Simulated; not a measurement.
# From LDA to G0W0: CsH (rocksalt (001) film, 5 layers)

Wanted: the gap of CsH (rocksalt (001) film, 5 layers) with a many-body correction, and the time that it takes.

Program: an electronic-structure code. Level of theory: LDA, then G0W0 on it, plane waves, PAW. Results are calculated unless marked as measured.

### 1. The starting structure

The cell holds 10 atoms: 5 Cs and 5 H. Its edges and angles: a = 4.509 Å, b = 4.509 Å, c = 52.700 Å, α = 90.0°, β = 90.0°, γ = 90.0°. It derives from CsH. Vacuum lies along c.

The start is a generated structure, not a measured one. Spin-orbit coupling is left out unless a step names it. The default PAW set here is soft_2. Its files were made with PBE. The Coulomb interaction is cut off across the vacuum.

### 2. Relaxation

The structure is relaxed first.

This step: DFT, LDA, plane waves, PAW.

The input, input.yaml:

```yaml
crystal:
  lattice:
    - [4.5085128368, 0.0, 0.0]
    - [0.0, 4.5085128368, 0.0]
    - [0.0, 0.0, 52.7]
  atoms:
    - { symbol: Cs, position: [0.0, 0.0, 0.3790132827] }
    - { symbol: H, position: [0.5, 0.5, 0.3790132827] }
    - { symbol: Cs, position: [0.5, 0.5, 0.4395066413] }
    - { symbol: H, position: [0.0, 0.0, 0.4395066413] }
    - { symbol: Cs, position: [0.0, 0.0, 0.5] }
    - { symbol: H, position: [0.5, 0.5, 0.5] }
    - { symbol: Cs, position: [0.5, 0.5, 0.5604933587] }
    - { symbol: H, position: [0.0, 0.0, 0.5604933587] }
    - { symbol: Cs, position: [0.0, 0.0, 0.6209867173] }
    - { symbol: H, position: [0.5, 0.5, 0.6209867173] }
  periodic: [true, true, false]
kpoints:
  mp_grid: { grid: [6, 6, 1] }
hamiltonian:
  xc: lda
scf:
  occupations: { method: fermi_dirac, width: 0.02 }
relax:
  f_tol: 0.02
  max_steps: 100
output:
  write_density: true
  write_potential: true
  elf: true
  volumetric_format: npy
```

Command:

```bash
$ dft run input.yaml --threads 4 --pin off --max-ram 17510MiB --backend cpu --events-out ev --progress --plain --runs-dir out
```

Numbers of over 12 decimals in the logs are rounded to 6 here.

What it wrote:

```text
Engine: dft, aarch64-unknown-linux-gnu
Pseudopotentials: kind: paw
Pseudopotential: Cs, paw, valence charge 9, recommended cutoff 420 eV (normal), Cs.paw
Pseudopotential: H, paw, valence charge 1, recommended cutoff 420 eV (normal), H.paw
Functional definition: SPW92
  exchange = slater_x
  correlation = pw_c
Crystal: 10 atoms, lattice volume = 1071.216 Å³
Basis set: ecut = 420 eV, 20993 PW (Γ)
Bands: 35, of which v1, the nominal top of the filled ones, is band 25 counted from 1 (24 counted from 0)
Symmetry: 16 space group operations
Space group: P4/mmm (ITA 123), of the structure as read, at distance tolerance 1.0e-4 Å
k-points: 10 of 36
Non-local potential: Cs, projectors of the file, l = 0: 3, l = 1: 2, l = 2: 2, l = 3: 2
Non-local potential: H, projectors of the file, l = 0: 2, l = 1: 1
PAW form: soft (Blöchl's): semilocal exchange-correlation on the pseudo side does not see the compensation charge
PAW frozen core: Cs, regenerated for the run's functional, and the local potential with it (the file was generated under x = pbe(κ = 0.804, μ = 0.219515), c = pbe(β = 0.066725))
PAW one-centre angular grid: Cs, 194 points (default); XC on 64 Gauss nodes
PAW one-centre angular grid: H, 110 points (default); XC on 64 Gauss nodes
Initial density: superposition of atomic densities (neutral atoms: chi_scale 0, normalization atom), corrected by the library's trained network
Initial wavefunctions: pseudopotential atomic-orbital guess
Functional: x = slater, c = lda
SCF iter   1: F=—  HF=-27604.129750 eV  |F-HF|=—  |Δ(HF+E_count)|=         —  Δρ=4.32e-3  dr2=2.31e-1  ethr=1.77e-3  ⟨swp⟩=20.0  Hψ=3343  notcnv=0  defer=2
preconditioner: auto → Resta (q_TF=auto, 1.637 Å⁻¹)  ε∞=1.5  [insulator: Δε(μ)=1.731 eV  Ē_g=9.936 eV  σ=0.020 eV  W_gap=1.00  n_scr=86 (ndim 8)  ℏωp=7.2 eV  f_vac=0.676  D(μ)=0.00/eV (n_scr^D=0)  ε∞_Penn≈1.5  vacuum switching on, ρ_ref=7.2e-3 e/Å³]
SCF iter   2: F=—  HF=-27604.053406 eV  |F-HF|=—  |Δ(HF+E_count)|=   7.63e-2  Δρ=1.04e-3  dr2=1.11e-2  ethr=4.61e-4  ⟨swp⟩=2.4  Hψ=548  notcnv=0  defer=39
SCF iter   3: F=—  HF=-27604.051996 eV  |F-HF|=—  |Δ(HF+E_count)|=   1.41e-3  Δρ=2.40e-4  dr2=7.23e-4  ethr=2.22e-5  ⟨swp⟩=3.6  Hψ=676  notcnv=0  defer=42
SCF iter   4: F=—  HF=-27604.052176 eV  |F-HF|=—  |Δ(HF+E_count)|=   1.80e-4  Δρ=8.28e-5  dr2=8.21e-5  ethr=1.45e-6  ⟨swp⟩=3.3  Hψ=767  notcnv=0  defer=42
iter 5 did not close the SCF: its close was put off for the readings that it lacked (scf_convergence_deferred on its scf_iter line)
SCF iter   5: F=-27604.052190 eV  HF=-27604.052195 eV  |F-HF|=5.26e-6  |Δ(HF+E_count)|=   1.90e-5  Δρ=2.18e-5  dr2=7.06e-6  ethr=1.64e-7  ⟨swp⟩=2.9  Hψ=593  notcnv=0  defer=42
SCF iter   6: F=-27604.052191 eV  HF=-27604.052193 eV  |F-HF|=1.95e-6  |Δ(HF+E_count)|=   1.74e-6  Δρ=7.29e-6  dr2=2.32e-6  ethr=1.41e-8  ⟨swp⟩=11.3  Hψ=3013  notcnv=0
SCF 1 converged in 6 iterations: F = -27604.052191 eV  dr2 = 2.32e-6
  greatest PAW one-centre occupation: 0.929 electrons in one spin orbital (limit 2), on the Cs atom at site 6 (counted from 0), in its partial waves of l = 0
relax step   1: F+E_penalty+E_count = -27604.05219139 eV  Δ(F+E_penalty+E_count) = +0.000e0 eV  max|allowed force component| = 1.228e-1 eV/Å  Δτ_max = 0.0000 Å  (6 SCF iters, dr2 threshold 1.00e-5 eV, accepted)
[...]
relax step   2: F+E_penalty+E_count = -27604.10094719 eV  Δ(F+E_penalty+E_count) = -4.876e-2 eV  max|allowed force component| = 7.181e-2 eV/Å  Δτ_max = 0.1912 Å  (6 SCF iters, dr2 threshold 9.43e-7 eV, accepted)
[...]
relax step   3: F+E_penalty+E_count = -27604.11648671 eV  Δ(F+E_penalty+E_count) = -1.554e-2 eV  max|allowed force component| = 5.438e-2 eV/Å  Δτ_max = 0.1723 Å  (7 SCF iters, accepted)
[...]
relax step   4: F+E_penalty+E_count = -27604.12203354 eV  Δ(F+E_penalty+E_count) = -5.547e-3 eV  max|allowed force component| = 2.286e-2 eV/Å  Δτ_max = 0.1087 Å  (6 SCF iters, dr2 threshold 1.01e-6 eV, accepted)
[...]
relax step   5: F+E_penalty+E_count = -27604.12280473 eV  Δ(F+E_penalty+E_count) = -7.712e-4 eV  max|allowed force component| = 3.034e-3 eV/Å  Δτ_max = 0.0223 Å  (6 SCF iters, accepted)
NSCF: frozen V_eff on 10 k-points
the band table was solved once a step of the walk had ended and its energy, with any forces and stress, was formed, with the checks that follow a solve (3034 applications of the Hamiltonian). They found nothing against the state; the energy, forces and stress were not computed again (output.eigenvalues in the input reference)
WARN: The output density's exchange-correlation potential varies sharply where the density is thin. Do not read a vacuum level from v_tot or v_xc, or from such a field of the output density. On a cell that repeats whose density bears no net charge and no dipole along the vacuum's axis use v_es (v_loc + v_h of the components); under efield.dipole_correction with no amplitude use v_es + v_field, which holds any externa [...]
SCF converged after 6 iterations
Free energy (F): -27604.122805 eV
Harris-Foulkes:  -27604.122805 eV  (|F-HF|=2.34e-9)
Internal energy: -27604.122805 eV  (E = F + TS)
E sigma→0 (E₀):  -27604.122805 eV
Fermi energy:    -2.339307 eV
--- Per-component energies (eV) ---
  E_band       = -640.573015
  E_kinetic    = 774.421795
  E_local      = -92594.161504  (includes V_loc(G=0)·N_el)
  E_nonlocal   = 168.906260
  E_hartree    = 45908.607975
  E_xc         = -906.612651
  E_vxc        = -688.629391  (∫ρ·V_xc dr)
  E_paw        = -24516.403692  (= ΣΔE_a)
  E_vpaw       = -118.323273  (= ΣTr[D̂ρ^β])
  E_aug_tail   = -0.005057  (compensation charges beyond the density's cutoff)
  E_ewald      = 43559.771287
  E_core_change = 1.352781  (= ΣΔE_core)
  E_smearing   = -0.000000  (= −TS)
  E_closure    = 0.000000  (closes the sum)
  Σ components = -27604.122805   (vs F -27604.122805, Δ=0.00e0)
--- Forces (eV/Å), atoms counted from 1 ---
  atom   1  Cs     0.00000000     0.00000000    -0.00095945
  atom   2  H      0.00000000    -0.00000000    -0.00303446
  atom   3  Cs     0.00000000     0.00000000    -0.00106978
  atom   4  H      0.00000000     0.00000000    -0.00099309
  atom   5  Cs     0.00000000    -0.00000000     0.00000000
  atom   6  H      0.00000000     0.00000000     0.00000000
  atom   7  Cs     0.00000000     0.00000000     0.00106978
  atom   8  H      0.00000000     0.00000000     0.00099309
  atom   9  Cs     0.00000000     0.00000000     0.00095945
  atom  10  H      0.00000000    -0.00000000     0.00303446
  max |Σ_I F_I| component: 8.67e-19 eV/Å
--- Band table (eV; the first three rows and the last of 10) ---
  k-point 0: bands = [... 21 lower, -4.7771, -4.6611, -4.4168, -4.3972, -0.7341 (-0.7343°), -0.7337 (-0.7339°), -0.6264 (-0.6264°), -0.2612 (-0.2612°), ... 6 higher]
  k-point 1: bands = [... 21 lower, -4.5238, -4.4611, -4.2020, -4.1643, -0.6456 (-0.6456°), -0.6341 (-0.6342°), -0.4284 (-0.4284°), -0.1515 (-0.1517°), ... 6 higher]
  k-point 2: bands = [... 21 lower, -4.0436, -3.9653, -3.7368, -3.6448, -0.9589 (-0.9589°), -0.9208 (-0.9208°), -0.6369 (-0.6369°), -0.4265 (-0.4265°), ... 6 higher]
  k-point 9: bands = [... 21 lower, -4.6185, -4.3307, -4.2183, -4.0614, -0.4294, -0.4294, -0.0102, -0.0102, ... 6 higher]
  ° read free of the cell's end (the report's vacuum.weakly_bound_levels)
  °? not known for the slab's own: over its row's bound_up_to_ev there, or no deeper under its free states than its continued_xc_part_ev in size
--- Relaxed structure (5 steps of the walk, 5 accepted, 0 SCFs on fresh bases) ---
  F+E_penalty+E_count = -27604.12280473 eV   max|allowed force component| = 3.034e-3 eV/Å
  cell:  # Å, volume = 1071.2165 Å³
    - [4.5085128368, 0.0, 0.0]
    - [0.0, 4.5085128368, 0.0]
    - [0.0, 0.0, 52.7]
  atoms:
    - { symbol: Cs, position: [0, 0, 0.385141] }
    - { symbol: H, position: [0.5, 0.5, 0.386235] }
    - { symbol: Cs, position: [0.5, 0.5, 0.442663] }
    - { symbol: H, position: [0, 0, 0.441938] }
    - { symbol: Cs, position: [0, 0, 0.5] }
    - { symbol: H, position: [0.5, 0.5, 0.5] }
    - { symbol: Cs, position: [0.5, 0.5, 0.557337] }
    - { symbol: H, position: [0, 0, 0.558062] }
    - { symbol: Cs, position: [0, 0, 0.614859] }
    - { symbol: H, position: [0.5, 0.5, 0.613765] }
```

Run time: 33 s. Hardware: 4 threads of Arm Neoverse V2, shared host; peak memory 1.5 GiB.

Step by step:

```csv
step,energy less that of the first step (eV),largest force component (eV/Å)
1,0.0000,0.1228
2,-0.0488,0.0718
3,-0.0643,0.0544
4,-0.0698,0.0229
5,-0.0706,0.0030
```

The run keeps the 16 symmetry operations that it works with, so distortions that break them were not tested.

The atoms that moved most (Å):

```
atom     dx     dy      dz  length
 H10  0.000  0.000  -0.381   0.381
  H2  0.000  0.000   0.381   0.381
 Cs9  0.000  0.000  -0.323   0.323
 Cs1  0.000  0.000   0.323   0.323
 Cs3  0.000  0.000   0.166   0.166
 Cs7  0.000  0.000  -0.166   0.166
  H4  0.000  0.000   0.128   0.128
  H8  0.000  0.000  -0.128   0.128
```

The program's warnings for this run: xc potential rough in thin density.

### 3. The LDA band structure

Levels along a band path and on the mesh show where this functional puts the band edges.

The cell differs from the one that the last finished run ended in (c 52.700 → 47.400 Å).

The input, input.yaml:

```yaml
crystal:
  lattice:
    - [4.5085128368, 0.0, 0.0]
    - [0.0, 4.5085128368, 0.0]
    - [0.0, 0.0, 47.4]
  atoms:
    - { symbol: Cs, position: [0.0, 0.0, 0.3722986079] }
    - { symbol: H, position: [0.5, 0.5, 0.3735148479] }
    - { symbol: Cs, position: [0.5, 0.5, 0.4362516392] }
    - { symbol: H, position: [0.0, 0.0, 0.4354455591] }
    - { symbol: Cs, position: [0.0, 0.0, 0.5] }
    - { symbol: H, position: [0.5, 0.5, 0.5] }
    - { symbol: Cs, position: [0.5, 0.5, 0.5637483608] }
    - { symbol: H, position: [0.0, 0.0, 0.5645544409] }
    - { symbol: Cs, position: [0.0, 0.0, 0.6277013921] }
    - { symbol: H, position: [0.5, 0.5, 0.6264851521] }
  periodic: [true, true, false]
kpoints:
  mp_grid: { grid: [4, 4, 1] }
  band_path:
    path: [[0, 0, 0], [0.5, 0, 0], [0.5, 0.5, 0], [0, 0.5, 0], [0, 0, 0]]
    npoints: 10
hamiltonian:
  xc: lda
scf:
  occupations: { method: fermi_dirac, width: 0.02 }
  n_extra_bands: 7
output:
  eigenvalues: true
  forces: true
  stress: true
  write_density: true
  write_potential: true
  elf: true
  volumetric_format: npy
```

What it wrote:

```text
[...]
Crystal: 10 atoms, lattice volume = 963.485 Å³
Basis set: ecut = 420 eV, 18927 PW (Γ)
Bands: 32, of which v1, the nominal top of the filled ones, is band 25 counted from 1 (24 counted from 0)
Symmetry: 16 space group operations
[...]
k-points: 6 of 16
[...]
SCF iter   1: F=—  HF=-27604.188403 eV  |F-HF|=—  |Δ(HF+E_count)|=         —  Δρ=4.39e-3  dr2=2.08e-1  ethr=1.77e-3  ⟨swp⟩=23.7  Hψ=1884  notcnv=0
[...]
SCF iter   8: F=-27604.119534 eV  HF=-27604.119534 eV  |F-HF|=3.79e-9  |Δ(HF+E_count)|=   9.47e-8  Δρ=4.64e-7  dr2=5.11e-9  ethr=2.00e-10  ⟨swp⟩=38.2  Hψ=2040  notcnv=0
SCF 1 converged in 8 iterations: F = -27604.119534 eV  dr2 = 5.11e-9
[...]
NSCF: frozen V_eff on 41 k-points
[...]
SCF converged after 8 iterations
Free energy (F): -27604.119534 eV
[...]
Internal energy: -27604.119534 eV  (E = F + TS)
E sigma→0 (E₀):  -27604.119534 eV
Fermi energy:    -2.337689 eV
[...]
--- Forces (eV/Å), atoms counted from 1 ---
  atom   1  Cs     0.00000000     0.00000000    -0.00168976
  atom   2  H      0.00000000     0.00000000    -0.00220837
  atom   3  Cs     0.00000000     0.00000000    -0.00071450
  atom   4  H      0.00000000     0.00000000    -0.00139837
  atom   5  Cs    -0.00000000     0.00000000     0.00000000
  atom   6  H      0.00000000     0.00000000     0.00000000
  atom   7  Cs     0.00000000     0.00000000     0.00071450
  atom   8  H      0.00000000     0.00000000     0.00139837
  atom   9  Cs     0.00000000     0.00000000     0.00168976
  atom  10  H      0.00000000     0.00000000     0.00220837
  max |Σ_I F_I| component: 4.34e-19 eV/Å
--- 2D stress c σ (N/m, compression-positive) ---
       -2.222931       0.000000       0.000000
        0.000000      -2.222931       0.000000
        0.000000       0.000000       0.000000
  P = ½ c Tr σ = -2.2229 N/m
--- Band table (eV; the first three rows and the last of 6) ---
  k-point 0: bands = [... 21 lower, -4.7754, -4.6592, -4.4149, -4.3951, -0.7325 (-0.7338°), -0.7321 (-0.7334°), -0.6257 (-0.6257°), -0.2606 (-0.2605°), ... 3 higher]
  k-point 1: bands = [... 21 lower, -4.2560, -4.2539, -3.9755, -3.9156, -0.6931 (-0.6932°), -0.6283 (-0.6285°), -0.4671 (-0.4671°), -0.1975 (-0.1983°), ... 3 higher]
  k-point 2: bands = [... 21 lower, -3.8718, -3.6039, -3.4789, -3.3141, -1.3571, -1.3277, -0.8769, -0.8331, ... 3 higher]
  k-point 5: bands = [... 21 lower, -4.6162, -4.3290, -4.2161, -4.0591, -0.4287, -0.4287, -0.0096, -0.0096, ... 3 higher]
  ° read free of the cell's end (the report's vacuum.weakly_bound_levels)
```

Run time: 17 s. Hardware: 4 threads; peak memory 1.4 GiB.

In the SCF lines HF is the Harris–Foulkes energy and dr2 the Hartree energy of the density residual, in eV; the loop may stop once dr2 is under the threshold and the program's other checks hold. Hψ counts applications of the Hamiltonian.

This step gave:

| Quantity | Value |
| --- | --- |
| filled bands | 25 |
| gap | 1.957 eV |
| valence top at | X |
| conduction bottom at | X |
| least direct gap | 1.957 eV |
| cell height | 47.40 Å |
| thickness between outer atoms | 12.11 Å |
| ionisation potential (top face) | 3.314 eV |
| electron affinity (top face) | 1.357 eV |

Over mesh and path the gap is 1.957 eV, direct, at k = (0.500, 0.000, 0.000). The program's warnings for this run: xc potential rough in thin density.

Electronic bands along the path, in eV, zero at the top of the highest nominally filled band:

```
  point  band 22  band 23  band 24  band 25  band 26  band 27  band 28  band 29
      Γ    -1.46    -1.34    -1.10    -1.08     2.58     2.58     2.69     3.05
halfway    -0.94    -0.94    -0.66    -0.60     2.62     2.69     2.85     3.12
      X    -0.56    -0.29    -0.16     0.00     1.96     1.99     2.44     2.48
halfway    -0.95    -0.68    -0.56    -0.40     2.74     2.78     3.06     3.11
      S    -1.30    -1.01    -0.90    -0.74     2.89     2.89     3.30     3.30
halfway    -0.95    -0.68    -0.56    -0.40     2.74     2.78     3.06     3.11
      Y    -0.56    -0.29    -0.16     0.00     1.96     1.99     2.44     2.48
halfway    -0.94    -0.94    -0.66    -0.60     2.62     2.69     2.85     3.12
      Γ    -1.46    -1.34    -1.10    -1.08     2.58     2.58     2.69     3.05
```

ELF in the ca plane at fractional y = 0.000, with atoms of Cs and H within 0.2 Å of it. It is the smooth field of the valence electrons, not physical close to the nuclei.

Values in units of 1e-1, 7 rows by 16 columns, each cell a mean:
```
0.0 0.0 0.0 0.0 0.0 0.3 5.2 7.5 6.0 4.4 8.4 9.9 3.3 7.6 5.7 5.0
0.0 0.0 0.0 0.0 0.0 0.1 2.3 7.4 8.0 2.3 5.6 7.2 1.4 6.9 8.1 2.8
0.0 0.0 0.0 0.0 0.0 0.0 0.2 1.6 2.0 0.3 0.6 0.7 0.2 1.4 2.1 0.3
0.0 0.0 0.0 0.0 0.0 0.0 0.0 0.1 0.2 0.1 0.1 0.1 0.1 0.1 0.2 0.1
0.0 0.0 0.0 0.0 0.0 0.0 0.5 3.3 3.9 0.6 1.5 1.9 0.3 2.9 4.1 0.8
0.0 0.0 0.0 0.0 0.0 0.1 3.4 8.2 8.5 3.2 7.1 8.9 2.0 7.8 8.4 3.7
0.0 0.0 0.0 0.0 0.0 0.4 5.6 6.6 4.4 4.7 8.5 9.9 3.6 6.9 4.1 5.3
```
Columns run along c (16.0 Å, from fractional 0.20 to 0.54 of the cell), rows up along a (4.5 Å). Atoms in or near the plane, at fractional coordinates: Cs at (0.37, 0.00), H at (0.44, 0.00), Cs at (0.50, 0.00).

Valence density in the ca plane at fractional y = 0.000, with atoms of Cs and H within 0.2 Å of it. It is the smooth field of the valence electrons, not physical close to the nuclei.

Ten even steps from '0' (0.0 e/Å³) to '9' (1.2 e/Å³), each cell a mean:
```
00000000000000000014863783101364100268448620
00000000000000000002688852000121000137997410
00000000000000000001245420000000000013553100
00000000000000000000011100000000000000111000
00000000000000000000000000000000000000000000
00000000000000000000000000000000000000000000
00000000000000000000000000000000000000000000
00000000000000000000000000000000000000000000
00000000000000000000123210000000000001222100
00000000000000000001478641000111000025775310
00000000000000000013886873001232100158778520
00000000000000000015840584101496200268217720
```
Columns run along c (16.0 Å, from fractional 0.20 to 0.54 of the cell), rows up along a (4.5 Å). Atoms in or near the plane, at fractional coordinates: Cs at (0.37, 0.00), H at (0.44, 0.00), Cs at (0.50, 0.00).

[end of part 1 of 2]

[Paths, hosts, dates, memory and timing lines, banners, echoed tables and standing remarks are left out of the program output.]

[Logs are printed without paths, hosts, clocks, repeated set-up lines and the standing remarks that a program may print on its own settings, such as how far it seeks lower states.]

[Runs of the session that timed out or met a known fault of the program may be left out.]

[Cells called generated may have been cut or substituted from an entry of the Crystallography Open Database or the Materials Project.]

[Hosts, paths, dates, database ids (printed as entryN), source tags and the programs' standing remarks are cut or masked in the printed files.]
